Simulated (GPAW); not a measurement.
**H-GaN-H chair monolayer: simulated STM images**

What would a tunnelling microscope show on H-GaN-H chair monolayer?

Main program and level: GPAW 26.7.0; GPAW, PAW setups; layer in a repeated cell with vacuum, relaxation of atoms and in-plane cell, in the first sound run; inputs show where later runs differ.

## (1) The structure

The cell holds 4 atoms: 2 H, 1 N and 1 Ga. Its edges and angles: a = 3.184 Å, b = 3.184 Å, c = 17.193 Å, α = 90.0°, β = 90.0°, γ = 120.0°. Vacuum lies along c.

## (2) Relaxing the atoms

The atoms are relaxed first, since the surface dipole, and with it the work function, follows the positions of the outer layers.

The input, run.py:

```python
import json
import numpy as np
from ase import Atoms
from ase.filters import FrechetCellFilter
from ase.optimize import BFGS
from gpaw import GPAW, PW

slab = Atoms(
    ['H', 'N', 'Ga', 'H'],
    positions=[
        [1.59225, 0.91929, 7.00000],
        [1.59225, 0.91929, 8.02000],
        [-0.00000, 1.83857, 8.66333],
        [-0.00000, 1.83857, 10.19333]],
    cell=[[3.1845, 0.0, 0.0], [-1.59225, 2.75786, 0.0], [0.0, 0.0, 17.1933]],
    pbc=[True, True, True])

slab.calc = GPAW(mode=PW(600), xc='PBE', kpts={'size': (12, 12, 1), 'gamma': True},
                 occupations={'name': 'fermi-dirac', 'width': 0.05}, nbands='200%',
                 convergence={'density': 1e-05}, maxiter=200,
                 symmetry={'tolerance': 1e-3}, txt='slab.txt')
result = {}
# The in-plane cell is free; stress needs a cell that repeats along all three vectors
path = []
opt = BFGS(FrechetCellFilter(slab, mask=[1, 1, 0, 0, 0, 1]), maxstep=0.2)
opt.attach(lambda: path.append((slab.get_potential_energy(), slab.positions.tolist(), slab.get_forces().tolist())))
result['relaxed'] = bool(opt.run(fmax=0.02, steps=45))
result['path'] = path
result['cell'] = slab.cell.tolist()
print('in-plane lattice', slab.cell.cellpar().round(4)[[0, 1, 5]])
energy = slab.get_potential_energy()
fermi = slab.calc.get_fermi_level()
v = slab.calc.get_electrostatic_potential().mean((0, 1)) - fermi
n = slab.calc.get_pseudo_density().mean((0, 1))
L = slab.cell[2, 2]
z = np.arange(len(v)) * L / len(v)
low, high = slab.positions[:, 2].min(), slab.positions[:, 2].max()
below, above = np.interp([low - 4.8, high + 4.8], z, v)
slopes = [np.interp(x, z, np.gradient(v, z)) for x in (low - 4.8, high + 4.8)]
eps = np.array([[slab.calc.get_eigenvalues(k, s) for k in range(len(slab.calc.get_ibz_k_points()))]
                for s in range(slab.calc.get_number_of_spins())]) - fermi
top, bottom = eps[eps < 0].max(), eps[eps > 0].min()
dipole = slab.get_dipole_moment()[2]
print(f'energy {energy:.4f} eV, Fermi level {fermi:.4f} eV, dipole {dipole:.5f} e A')
print(f'potential 4.8 A off the faces, from the Fermi level: lower {below:.4f} eV, upper {above:.4f} eV')
print(f'slope of the potential there: lower {slopes[0]:.5f}, upper {slopes[1]:.5f} eV/A')
print(f'nearest levels on the mesh: {top:.4f} and {bottom:.4f} eV')
print('magnetic moment', round(slab.get_magnetic_moment(), 3))
result.update(energy=energy, fermi=fermi, dipole=dipole, below=below, above=above, slopes=slopes, edges=[top, bottom],
              z=z.tolist(), v=v.tolist(), n=n.tolist(), positions=slab.positions.tolist(),
              forces=slab.get_forces(apply_constraint=False).tolist(), moments=slab.get_magnetic_moments().tolist())
json.dump(result, open('result.json', 'w'))
```

Started as:

```bash
> OMP_NUM_THREADS=1 OPENBLAS_NUM_THREADS=1 python run.py
```

Log:

```text
Step          Energy          fmax
BFGS:    0      -18.551683        1.309125
BFGS:    1      -18.594803        0.888945
BFGS:    2      -18.663930        0.648230
BFGS:    3      -18.680939        0.210004
BFGS:    4      -18.682545        0.081460
BFGS:    5      -18.682588        0.016322
in-plane lattice [  3.2104   3.2104 120.    ]
energy -18.6826 eV, Fermi level -2.2691 eV, dipole -0.20173 e A
potential 4.8 A off the faces, from the Fermi level: lower 3.6916 eV, upper 4.7015 eV
slope of the potential there: lower -0.23797, upper -0.23754 eV/A
nearest levels on the mesh: -1.5824 and 1.6229 eV
magnetic moment 0.0
```

It took 78 s on 1 thread of Arm Neoverse V2, shared host; peak memory 0.28 GiB.

This step gave:

| Item | Value |
| --- | --- |
| dipole along the normal | -0.2017 e·Å |
| levels nearest the Fermi level on the mesh | -1.582, 1.623 eV from the Fermi level |

Electrostatic potential energy of an electron (without an applied field's), less the Fermi level, planar mean against z:

z (Å), electrostatic potential energy of an electron (without an applied field's), less the Fermi level, planar mean (eV) and a bar from the least value:
```
      0.0        4.2 ############################
      0.5        4.1 ############################
      1.0        4.0 ############################
      1.5        3.8 ###########################
      2.0        3.7 ###########################
      2.5        3.6 ###########################
      3.0        3.5 ###########################
      3.5        3.4 ###########################
      4.0        3.2 ##########################
      4.5        3.1 ##########################
      5.0        3.0 ##########################
      5.5        2.9 ##########################
      6.0        2.6 #########################
      6.5        1.9 ########################
      7.0        0.4 ######################
      7.5       -1.2 ###################
      8.0      -13.2 
      8.5      -13.2 
      9.0       -9.6 ######
      9.5       -0.2 #####################
     10.0        2.8 ##########################
     10.5        3.5 ###########################
     11.0        5.2 ##############################
     11.5        5.4 ##############################
     12.0        5.4 ##############################
     12.5        5.3 ##############################
     13.0        5.2 ##############################
     13.5        5.1 #############################
     14.0        5.0 #############################
     14.5        4.8 #############################
     15.0        4.7 #############################
     15.5        4.6 #############################
     16.0        4.5 ############################
     16.5        4.4 ############################
     17.0        4.2 ############################
```

The pseudo valence density, planar mean by z:

| z (Å) | pseudo valence density, planar mean (e/Å³) |
| --- | --- |
| 4 | 1.4e-5 |
| 5 | 3.3e-4 |
| 6 | 0.00855 |
| 7 | 0.180 |
| 8 | 0.709 |
| 9 | 0.133 |
| 10 | 0.151 |
| 11 | 0.0273 |
| 12 | 0.00127 |
| 13 | 5.4e-5 |

The relaxation lowered the energy of the cell by 0.131 eV (energies extrapolated to zero smearing; the optimiser's log prints free energies). The largest force left on a free atom is 0.016 eV/Å.

## (3) Plane waves, PBE

The work function is the vacuum plateau of the electrostatic potential less the Fermi level; a dipole layer lets the two faces have plateaus of their own.

This step: GPAW, PAW setups; slab in vacuum (GPAW 26.7.0).

The cell differs from the one that the last finished run ended in (c 17.193 → 17.345 Å).

The input, run.py:

```python
import json
import numpy as np
from ase import Atoms
from ase.dft.stm import STM
from gpaw import GPAW, PW

slab = Atoms(
    ['H', 'N', 'Ga', 'H'],
    positions=[
        [1.60520, 0.92677, 7.00000],
        [1.60520, 0.92677, 8.02463],
        [-0.00000, 1.85352, 8.76301],
        [-0.00000, 1.85352, 10.34525]],
    cell=[[3.2104, -0.0, 0.0], [-1.6052, 2.78029, 0.0], [0.0, 0.0, 17.3452]],
    pbc=[True, True, False])

slab.calc = GPAW(mode=PW(500), xc='PBE', kpts={'size': (12, 12, 1), 'gamma': True},
                 occupations={'name': 'fermi-dirac', 'width': 0.05}, nbands='200%',
                 convergence={'density': 1e-05}, maxiter=200,
                 poissonsolver={'dipolelayer': 'xy'},
                 symmetry={'tolerance': 1e-3}, txt='slab.txt')
result = {}
energy = slab.get_potential_energy()
fermi = slab.calc.get_fermi_level()
v = slab.calc.get_electrostatic_potential().mean((0, 1)) - fermi
n = slab.calc.get_pseudo_density().mean((0, 1))
L = slab.cell[2, 2]
z = np.arange(len(v)) * L / len(v)
low, high = slab.positions[:, 2].min(), slab.positions[:, 2].max()
below, above = np.interp([low - 4.8, high + 4.8], z, v)
slopes = [np.interp(x, z, np.gradient(v, z)) for x in (low - 4.8, high + 4.8)]
eps = np.array([[slab.calc.get_eigenvalues(k, s) for k in range(len(slab.calc.get_ibz_k_points()))]
                for s in range(slab.calc.get_number_of_spins())]) - fermi
top, bottom = eps[eps < 0].max(), eps[eps > 0].min()
dipole = slab.get_dipole_moment()[2]
print(f'energy {energy:.4f} eV, Fermi level {fermi:.4f} eV, dipole {dipole:.5f} e A')
print(f'potential 4.8 A off the faces, from the Fermi level: lower {below:.4f} eV, upper {above:.4f} eV')
print(f'slope of the potential there: lower {slopes[0]:.5f}, upper {slopes[1]:.5f} eV/A')
print(f'nearest levels on the mesh: {top:.4f} and {bottom:.4f} eV')
print('magnetic moment', round(slab.get_magnetic_moment(), 3))
result.update(energy=energy, fermi=fermi, dipole=dipole, below=below, above=above, slopes=slopes, edges=[top, bottom],
              z=z.tolist(), v=v.tolist(), n=n.tolist(), positions=slab.positions.tolist(),
              forces=slab.get_forces(apply_constraint=False).tolist(), moments=slab.get_magnetic_moments().tolist())

# Images need the states of the whole zone, up to time reversal
slab.calc = slab.calc.fixed_density(symmetry={'point_group': False}, txt='states.txt', nbands='290%',
                                    convergence={'bands': 'CBM+1.3'})
stm = STM(slab)
result['stm'] = []
for bias in [-1.0, 1.0]:
    height = high + 4.0
    current = stm.get_averaged_current(bias, height)
    x, y, h = stm.scan(bias, current)
    i, f = divmod(height / L * stm.ldos.shape[2], 1)
    I = abs((1 - f) * stm.ldos[:, :, int(i)] + f * stm.ldos[:, :, int(i) + 1])
    print(f'bias {bias} V: mean current at 4.0 A {current:.4e}, corrugation {np.ptp(h):.4f} A')
    result['stm'].append(dict(bias=bias, current=current, h=(h - high).tolist(), I=I.tolist()))
json.dump(result, open('result.json', 'w'))
```

Log:

```text
energy -18.2235 eV, Fermi level -2.8538 eV, dipole -0.16035 e A
potential 4.8 A off the faces, from the Fermi level: lower 3.1400 eV, upper 6.3893 eV
slope of the potential there: lower -0.00016, upper 0.00026 eV/A
nearest levels on the mesh: -1.0234 and 1.9510 eV
magnetic moment 0.0
bias -1.0 V: mean current at 4.0 A 0.0000e+00, corrugation 0.0000 A
bias 1.0 V: mean current at 4.0 A 0.0000e+00, corrugation 0.0000 A
```

Wall time 45 s (1 thread); peak memory 0.35 GiB.

Numbers from this step:

```
dipole along the normal                    : -0.1603 e·Å
levels nearest the Fermi level on the mesh : -1.023, 1.951 eV from the Fermi level
upper work function                        : 6.389 eV
lower work function                        : 3.140 eV
upper ionisation energy                    : 7.413 eV
```

Electrostatic potential energy of an electron (without an applied field's), less the Fermi level, planar mean against z:

| z (Å) | electrostatic potential energy of an electron (without an applied field's), less the Fermi level, planar mean (eV) |
| --- | --- |
| 0 | 4.76 |
| 1 | 3.14 |
| 2 | 3.14 |
| 3 | 3.14 |
| 4 | 3.14 |
| 5 | 3.13 |
| 6 | 3.01 |
| 7 | 0.849 |
| 8 | -12.1 |
| 9 | -10.3 |
| 10 | 3.42 |
| 11 | 5.80 |
| 12 | 6.36 |
| 13 | 6.39 |
| 14 | 6.39 |
| 15 | 6.39 |
| 16 | 6.39 |
| 17 | 6.17 |

Pseudo valence density, planar mean against z:

| z (Å) | pseudo valence density, planar mean (e/Å³) |
| --- | --- |
| 0.00 | 0 |
| 0.58 | 0 |
| 1.16 | 0 |
| 1.73 | 0 |
| 2.31 | 9.0e-7 |
| 2.89 | 1.1e-6 |
| 3.47 | 4.3e-6 |
| 4.05 | 1.8e-5 |
| 4.82 | 1.7e-4 |
| 5.40 | 0.00100 |
| 5.97 | 0.00645 |
| 6.55 | 0.0448 |
| 7.13 | 0.199 |
| 7.71 | 0.506 |
| 8.29 | 0.665 |
| 8.87 | 0.0770 |
| 9.44 | 0.180 |
| 10.02 | 0.149 |
| 10.60 | 0.0943 |
| 11.18 | 0.0184 |
| 11.76 | 0.00300 |
| 12.33 | 4.8e-4 |
| 13.11 | 4.0e-5 |
| 13.68 | 6.0e-6 |
| 14.26 | 1.8e-6 |
| 14.84 | 0 |
| 15.42 | 7.6e-7 |
| 16.00 | 0 |
| 16.57 | 7.5e-7 |
| 17.15 | 0 |

Force by atom:

| atom | x (eV/Å) | y (eV/Å) | z (eV/Å) | size |
| --- | --- | --- | --- | --- |
| H1 | 0.000 | 0.000 | -0.108 | 0.108 |
| N2 | 0.000 | 0.000 | 0.081 | 0.081 |
| Ga3 | 0.000 | 0.000 | 0.114 | 0.114 |
| H4 | 0.000 | 0.000 | -0.034 | 0.034 |

The layer is gapped, so the Fermi level lies somewhere inside the gap, set by smearing and numerics, and these work functions are no property of the material; the band edges below the vacuum level are. The potential is flat to 2.6e-4 eV/Å where it is read, so the vacuum is wide enough. At -1 and 1 V the search found no usable constant-current contour near the set height, since the window lies inside the gap and carries no current, so the printed corrugation is no image; it is left out.

## (4) Summary of results

```yaml
work_function_upper_and_lower_face_fermi_level_placed_in_the_gap_by_the_smearing: 6.389 and 3.140 eV
ionisation_energy_from_the_upper_face_highest_filled_level_on_the_mesh: 7.41 eV
electron_affinity_from_the_upper_face_lowest_empty_kohn_sham_level_on_the_mesh: 4.44 eV
dipole_along_the_normal: -0.160 e Å
```

What this shows: With plane waves and PBE the ionisation energy from the upper face is 7.41 eV and the Kohn-Sham electron affinity 4.44 eV. The two faces differ by 3.2 eV, the step that the slab's dipole makes (e p/(ε0 A) gives 3.3 eV), so the dipole layer is needed. The levels nearest the Fermi level on the mesh lie 2.97 eV apart, so the slab is gapped there: the smearing puts the Fermi level inside the gap, and from either face the ionisation energy is the work function plus 1.0 eV. Both are Kohn-Sham levels on the mesh, and semilocal gaps are too small, so the affinity tends to come out too large and the ionisation energy too small. The relaxation of atoms and cell ran in a fully periodic cell without the dipole layer, so the atoms of this polar layer felt a small spurious field. The layer's cell and atoms come from the relaxation; spin-orbit coupling and temperature are left out.

[Logs are printed without paths, hosts, clocks, repeated set-up lines and the standing remarks that a program may print on its own settings, such as how far it seeks lower states.]

[Hosts, paths, dates, database ids (printed as entryN), source tags and the programs' standing remarks are cut or masked in the printed files.]
